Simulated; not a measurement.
**Band gap of SbAs (honeycomb multilayer) from density functionals to GW**

Wanted: a ladder of band gaps for SbAs (honeycomb multilayer), from density functionals to G0W0.

Main program and level: unnamed code; density functionals, hybrids and G0W0, plane waves, PAW.

## Step 1: The starting structure

The cell holds 4 atoms: 2 As and 2 Sb. Its edges and angles: a = 3.832 Å, b = 3.832 Å, c = 37.000 Å, α = 90.0°, β = 90.0°, γ = 120.0°. Regions: layer 1 (AsSb-hc), 2 atoms (1 As and 1 Sb); layer 2 (AsSb-hc), 2 atoms (1 As and 1 Sb). Vacuum lies along c.

The structure was relaxed with PBE-D3(BJ). At the settings of the band run the largest force is still 0.07 eV/Å. The runs that relaxed it are not among those shown. Spin-orbit coupling is left out unless a step names it. The Coulomb interaction is cut off across the vacuum.

The logs state that the PAW files were generated under PBE.

## Step 2: PBE on the 6×6×1 mesh

Levels along a band path and on the mesh show where this functional puts the band edges.

This step: DFT, PBE, plane waves, PAW; PAW set soft_1.

input.yaml reads:

```yaml
crystal:
  lattice:
    - [3.8319398262, 0.0, 0.0]
    - [-1.9159699131, 3.3185572352, 0.0]
    - [0.0, 0.0, 37.0]
  atoms:
    - { symbol: As, position: [0.3333333333, 0.6666666667, 0.4474723202] }
    - { symbol: Sb, position: [0.6666666667, 0.3333333333, 0.4064877876] }
    - { symbol: As, position: [0.6666666667, 0.3333333333, 0.5935122124] }
    - { symbol: Sb, position: [0.3333333333, 0.6666666667, 0.5525328029] }
  periodic: [true, true, false]
kpoints:
  mp_grid: { grid: [6, 6, 1] }
  band_path:
    path:
      - [0, 0, 0]
      - [0.5, 0, 0]
      - [0.3333333333333, 0.3333333333333, 0]
      - [0, 0, 0]
    npoints: 10
hamiltonian:
  xc: pbe
  pseudopotentials: { kind: paw, paw: { folder: soft_1 } }
scf:
  occupations: { method: fermi_dirac, width: 0.02 }
  n_extra_bands: 5
output:
  eigenvalues: true
  forces: true
  stress: true
  write_density: true
  write_potential: true
  elf: true
  volumetric_format: npy
```

Run with:

```console
$ dft run input.yaml --threads 4 --pin off --max-ram 17510MiB --backend cpu --events-out ev --progress --plain --runs-dir out
```

Numbers of over 12 decimals in the logs are rounded to 6 here.

The program printed:

```text
scf.n_extra_bands = 5 over 30 filled bands (N_el = 60.0): the run solves 35 bands
Engine: dft, aarch64-unknown-linux-gnu
Pseudopotentials: kind: paw
Pseudopotential: As, paw, valence charge 15, recommended cutoff 420 eV (normal), soft_1/As.paw
Pseudopotential: Sb, paw, valence charge 15, recommended cutoff 420 eV (normal), soft_1/Sb.paw
Functional definition: PBE
  parameter kappa = 0.804
  parameter beta = 0.066725
  exchange = pbe_x(kappa = kappa, mu = beta*pi^2/3)
  correlation = pbe_c(beta = beta)
Crystal: 4 atoms, lattice volume = 470.511 Å³
Basis set: ecut = 420 eV, 9147 PW (Γ), exchange–correlation on 54×54×500 points (8 copies of the dense FFT grid, shifted against one another)
Bands: 35, of which v1, the nominal top of the filled ones, is band 30 counted from 1 (29 counted from 0)
Symmetry: 6 space group operations
Space group: P3m1 (ITA 156), of the structure as read, at distance tolerance 7.8e-5 Å
k-points: 7 of 36 (time reversal used)
Non-local potential: As, projectors of the file, l = 0: 2, l = 1: 2, l = 2: 3, l = 3: 1
Non-local potential: Sb, projectors of the file, l = 0: 2, l = 1: 2, l = 2: 2, l = 3: 1
PAW form: soft (Blöchl's): semilocal exchange-correlation on the pseudo side does not see the compensation charge
PAW one-centre angular grid: As, 590 points (default); XC on 64 Gauss nodes
PAW one-centre angular grid: Sb, 590 points (default); XC on 64 Gauss nodes
Initial density: superposition of atomic densities (neutral atoms: chi_scale 0, normalization atom)
Initial wavefunctions: pseudopotential atomic-orbital guess
Functional: x = pbe(κ = 0.804, μ = 0.219515), c = pbe(β = 0.066725)
iter 1 solved again at ethr=2.55e-3 eV; its pass at ethr=3.10e-3 eV (dr2=1.53e0 eV) is discarded
SCF iter   1: F=—  HF=-22681.400233 eV  |F-HF|=—  |Δ(HF+E_count)|=         —  Δρ=1.25e-2  dr2=1.57e0  ethr=2.55e-3  ⟨swp⟩=1.0  Hψ=1671  notcnv=0
preconditioner: auto → Resta (q_TF=auto, 1.936 Å⁻¹)  ε∞=1.9  [insulator: Δε(μ)=1.209 eV  Ē_g=7.892 eV  σ=0.020 eV  W_gap=1.00  n_scr=52 (ndim 8)  ℏωp=7.7 eV  f_vac=0.701  D(μ)=0.00/eV (n_scr^D=0)  ε∞_Penn≈1.9  vacuum switching on, ρ_ref=4.5e-3 e/Å³]
SCF iter   2: F=—  HF=-22681.510021 eV  |F-HF|=—  |Δ(HF+E_count)|=   1.10e-1  Δρ=8.43e-3  dr2=5.39e0  ethr=2.55e-3  ⟨swp⟩=4.9  Hψ=686  notcnv=0  defer=6  recentre
preconditioner: auto → LDOS  [insulator: Δε(μ)=0.313 eV  Ē_g=7.654 eV  σ=0.020 eV  W_gap=0.67  n_scr=52 (ndim 8)  ℏωp=7.7 eV  f_vac=0.702  D(μ)=3.72/eV (n_scr^D=14)  ε∞_Penn≈2.0  β→1.0]
SCF iter   3: F=—  HF=-22681.257573 eV  |F-HF|=—  |Δ(HF+E_count)|=   2.52e-1  Δρ=7.91e-3  dr2=5.19e-1  ethr=2.55e-3  ⟨swp⟩=4.0  Hψ=426  notcnv=0  defer=3
SCF iter   4: F=—  HF=-22681.196695 eV  |F-HF|=—  |Δ(HF+E_count)|=   6.09e-2  Δρ=1.32e-3  dr2=5.76e-2  ethr=8.65e-4  ⟨swp⟩=3.7  Hψ=452  notcnv=0  defer=6
SCF iter   5: F=—  HF=-22681.196428 eV  |F-HF|=—  |Δ(HF+E_count)|=   2.67e-4  Δρ=1.34e-3  dr2=1.00e-1  ethr=9.59e-5  ⟨swp⟩=4.9  Hψ=424  notcnv=0  defer=7
SCF iter   6: F=—  HF=-22681.186847 eV  |F-HF|=—  |Δ(HF+E_count)|=   9.58e-3  Δρ=4.57e-4  dr2=1.21e-2  ethr=9.59e-5  ⟨swp⟩=3.3  Hψ=328  notcnv=0  defer=6
SCF iter   7: F=—  HF=-22681.185714 eV  |F-HF|=—  |Δ(HF+E_count)|=   1.13e-3  Δρ=1.62e-4  dr2=6.63e-4  ethr=2.01e-5  ⟨swp⟩=3.9  Hψ=380  notcnv=0  defer=6
SCF iter   8: F=—  HF=-22681.185615 eV  |F-HF|=—  |Δ(HF+E_count)|=   9.85e-5  Δρ=5.44e-5  dr2=5.03e-5  ethr=1.11e-6  ⟨swp⟩=2.4  Hψ=361  notcnv=0  defer=6
SCF iter   9: F=—  HF=-22681.185598 eV  |F-HF|=—  |Δ(HF+E_count)|=   1.69e-5  Δρ=1.96e-5  dr2=8.45e-6  ethr=8.39e-8  ⟨swp⟩=3.4  Hψ=457  notcnv=0  defer=6
SCF iter  10: F=—  HF=-22681.185596 eV  |F-HF|=—  |Δ(HF+E_count)|=   2.25e-6  Δρ=7.39e-6  dr2=2.03e-7  ethr=1.41e-8  ⟨swp⟩=2.6  Hψ=311  notcnv=0  defer=6
SCF iter  11: F=—  HF=-22681.185596 eV  |F-HF|=—  |Δ(HF+E_count)|=   5.84e-8  Δρ=2.67e-6  dr2=1.88e-7  ethr=1.67e-10  ⟨swp⟩=22.3  Hψ=2419  notcnv=0
SCF iter  12: F=-22681.185596 eV  HF=-22681.185596 eV  |F-HF|=2.98e-8  |Δ(HF+E_count)|=   1.38e-8  Δρ=9.53e-7  dr2=3.85e-8  ethr=1.67e-10  ⟨swp⟩=10.4  Hψ=1944  notcnv=0
SCF 1 converged in 12 iterations: F = -22681.185596 eV  dr2 = 3.85e-8
[...]
NSCF: frozen V_eff on 31 k-points
WARN: The output density's exchange-correlation potential varies sharply where the density is thin. Do not read a vacuum level from v_tot or v_xc, or from such a field of the output density. On a cell that repeats whose density bears no net charge and no dipole along the vacuum's axis use v_es (v_loc + v_h of the components); under efield.dipole_correction with no amplitude use v_es + v_field, which holds any externa [...]
SCF converged after 12 iterations
Free energy (F): -22681.185596 eV
Harris-Foulkes:  -22681.185596 eV  (|F-HF|=2.98e-8)
Internal energy: -22681.185596 eV  (E = F + TS)
E sigma→0 (E₀):  -22681.185596 eV
Fermi energy:    -4.457543 eV
--- Per-component energies (eV) ---
  E_band       = -1671.232552
  E_kinetic    = 517.394535
  E_local      = -161821.262920  (includes V_loc(G=0)·N_el)
  E_nonlocal   = -6.744257
  E_hartree    = 80451.775973
  E_xc         = -336.592846
  E_vxc        = -326.148329  (∫ρ·V_xc dr)
  E_paw        = -13113.700890  (= ΣΔE_a)
  E_vpaw       = -938.022222  (= ΣTr[D̂ρ^β])
  E_aug_tail   = 0.000264  (compensation charges beyond the density's cutoff)
  E_ewald      = 71627.944544
  E_smearing   = -0.000000  (= −TS)
  E_closure    = 0.000000  (closes the sum)
  Σ components = -22681.185596   (vs F -22681.185596, Δ=0.00e0)
--- Forces (eV/Å), atoms counted from 1 ---
  atom   1  As     0.00000000     0.00000000    -0.05420132
  atom   2  Sb     0.00000000     0.00000000    -0.06444067
  atom   3  As     0.00000000     0.00000000     0.04887506
  atom   4  Sb     0.00000000     0.00000000     0.06979655
  max |Σ_I F_I| component: 2.96e-5 eV/Å
--- 2D stress c σ (N/m, compression-positive) ---
        1.392751      -0.000000       0.000000
       -0.000000       1.392751       0.000000
        0.000000       0.000000       0.000000
  P = ½ c Tr σ = 1.3928 N/m
--- Band table (eV; the first three rows and the last of 7) ---
  k-point 0: bands = [... 26 lower, -5.1840, -5.1628, -4.9727, -4.9727, -3.4259, -2.9186, -1.8656, -1.8656, ... 1 higher]
  k-point 1: bands = [... 26 lower, -6.1036, -5.7684, -5.5582, -5.0550, -3.1268, -2.7901, -1.5740 (-1.5740°), -1.3855, ... 1 higher]
  k-point 2: bands = [... 26 lower, -6.5629, -6.3537, -6.2529, -5.6006, -3.9214, -3.3262, -1.9004, -1.2489, ... 1 higher]
  k-point 6: bands = [... 26 lower, -7.5005, -7.1108, -6.9029, -6.5620, -3.7079, -3.1988, -1.6622, -1.5319, ... 1 higher]
  ° read free of the cell's end (the report's vacuum.weakly_bound_levels)
```

The job ended after 17 s (4 threads of Arm Neoverse N1, shared host; peak memory 0.88 GiB).

This step gave:

- filled bands: 30
- gap: 1.051 eV
- valence top at: Γ
- conduction bottom at: k = (0.000, 0.333, 0.000)
- least direct gap: 1.477 eV
- cell height: 37 Å
- thickness between outer atoms: 6.920 Å
- ionisation potential (top face): 5.245 eV
- electron affinity (top face): 4.193 eV

Over mesh and path the gap is 1.051 eV, from k = Γ to k = (0.000, 0.333, 0.000). The least direct gap found is 1.477 eV, at k = (0.250, 0.000, 0.000). The program's warnings for this run: xc potential rough in thin density.

## Step 3: PBE+SOC on the 6×6×1 mesh

This run has two-component orbitals with spin-orbit coupling.

This step: DFT, PBE with spin-orbit coupling, plane waves, PAW; PAW set soft_1.

Changes to input.yaml since step 2:

```diff
@@ -15,13 +15,17 @@
     path:
-      - [0, 0, 0]
-      - [0.5, 0, 0]
-      - [0.3333333333333, 0.3333333333333, 0]
-      - [0, 0, 0]
-    npoints: 10
+      - [0.0, 0.0, 0.0]
+      - [0.5, 0.0, 0.0]
+      - [0.3333333333, 0.3333333333, 0.0]
+      - [0.0, 0.3333333333, 0.0]
+      - [0.25, 0.0, 0.0]
+    npoints: 1
 hamiltonian:
   xc: pbe
-  pseudopotentials: { kind: paw, paw: { folder: soft_1 } }
+  pseudopotentials: { kind: paw_fr, paw: { folder: soft_1 } }
 scf:
   occupations: { method: fermi_dirac, width: 0.02 }
-  n_extra_bands: 5
+  n_extra_bands: 10
+magnetization:
+  noncollinear: true
+  spin_orbit: true
 output:
@@ -30,5 +34 @@
   stress: true
-  write_density: true
-  write_potential: true
-  elf: true
-  volumetric_format: npy
```

The program printed:

```text
[...]
non-collinear run that drives no moment, with spin-orbit: no starting moment large enough to seed its density (crystal.atoms[].spin), no starting occupations that ask for one, no magnetisation constraint and no magnetic field, so the semilocal B_xc is pinned to zero
Crystal: 4 atoms, lattice volume = 470.511 Å³
Basis set: ecut = 420 eV, 9147 PW (Γ), exchange–correlation on 54×54×500 points (8 copies of the dense FFT grid, shifted against one another)
Bands: 70, of which v1, the nominal top of the filled ones, is band 60 counted from 1 (59 counted from 0)
Symmetry: 6 space group operations + 6 with time reversal
[...]
k-points: 7 of 36 (time reversal used)
Projection manifold: j_resolved (fully-relativistic pseudo-atomic orbitals)
[...]
atom   1  As     0.00000000     0.00000000    -0.04986942
  atom   2  Sb     0.00000000     0.00000000    -0.06756966
  atom   3  As     0.00000000     0.00000000     0.05166053
  atom   4  Sb     0.00000000     0.00000000     0.06577733
  max |Σ_I F_I| component: 1.23e-6 eV/Å
--- 2D stress c σ (N/m, compression-positive) ---
        1.435097       0.000000       0.000000
        0.000000       1.435097       0.000000
        0.000000       0.000000       0.000000
  P = ½ c Tr σ = 1.4351 N/m
--- Band table (eV; the first three rows and the last of 7) ---
  k-point 0: bands = [... 56 lower, -4.9709, -4.9709, -4.8032, -4.8032, -3.4441, -3.4441, -2.9622, -2.9622, ... 6 higher]
  k-point 1: bands = [... 56 lower, -5.5596, -5.5586, -5.0443, -5.0007, -3.1569, -3.1260, -2.8327, -2.7919, ... 6 higher]
  k-point 2: bands = [... 56 lower, -6.1890, -6.1621, -5.6188, -5.5419, -3.9455, -3.8894, -3.3650, -3.2917, ... 6 higher]
  k-point 6: bands = [... 56 lower, -6.9505, -6.8547, -6.6021, -6.5106, -3.7282, -3.6827, -3.2188, -3.1769, ... 6 higher]
  ° read free of the cell's end (the report's vacuum.weakly_bound_levels)
[key lines of the parts left out:]
SCF converged after 10 iterations
Magnetization: |M| = 0.0000 μB,  M = (+0.0000, +0.0000, +0.0000) μB
Free energy (F): -22686.255880 eV
Fermi energy:    -4.385939 eV
```

Run time: 53 s. Hardware: 4 threads; peak memory 2.5 GiB; 3.5 min of CPU time.

Numbers from this step:

| Property | Result |
| --- | --- |
| gap | 0.8578 eV |
| valence top at | Γ |
| conduction bottom at | k = (0.000, 0.333, 0.000) |
| least direct gap | 1.359 eV |
| cell height | 37 Å |
| thickness between outer atoms | 6.920 Å |
| ionisation potential (top face) | 5.069 eV |
| electron affinity (top face) | 4.211 eV |

Over mesh and listed points the gap is 0.858 eV, from k = Γ to k = (0.000, 0.333, 0.000). The least direct gap found is 1.359 eV, at k = Γ. PBE+SOC against PBE: 0.858 − 1.051 = −0.193 eV, with the same mesh, set of files (read in its fully relativistic form for the spin-orbit run) and cutoff, and both edges at the same k points. The spin-orbit run sees mesh and listed points alone, so its gap is an upper bound: the coupling can move an edge off these points, the more so as this crystal has no centre of inversion, and the change over the zone, its sign included where it is small, is not known.

(Part 1 of 2 ends here.)

[Paths, hosts, dates, memory and timing lines, banners, echoed tables and standing remarks are left out of the program output.]

[Logs are printed without paths, hosts, clocks, repeated set-up lines and the standing remarks that a program may print on its own settings, such as how far it seeks lower states.]

[Runs of the session that timed out or met a known fault of the program may be left out.]

[Cells called generated may have been cut or substituted from an entry of the Crystallography Open Database or the Materials Project.]

[Hosts, paths, dates, database ids (printed as entryN), source tags and the programs' standing remarks are cut or masked in the printed files.]
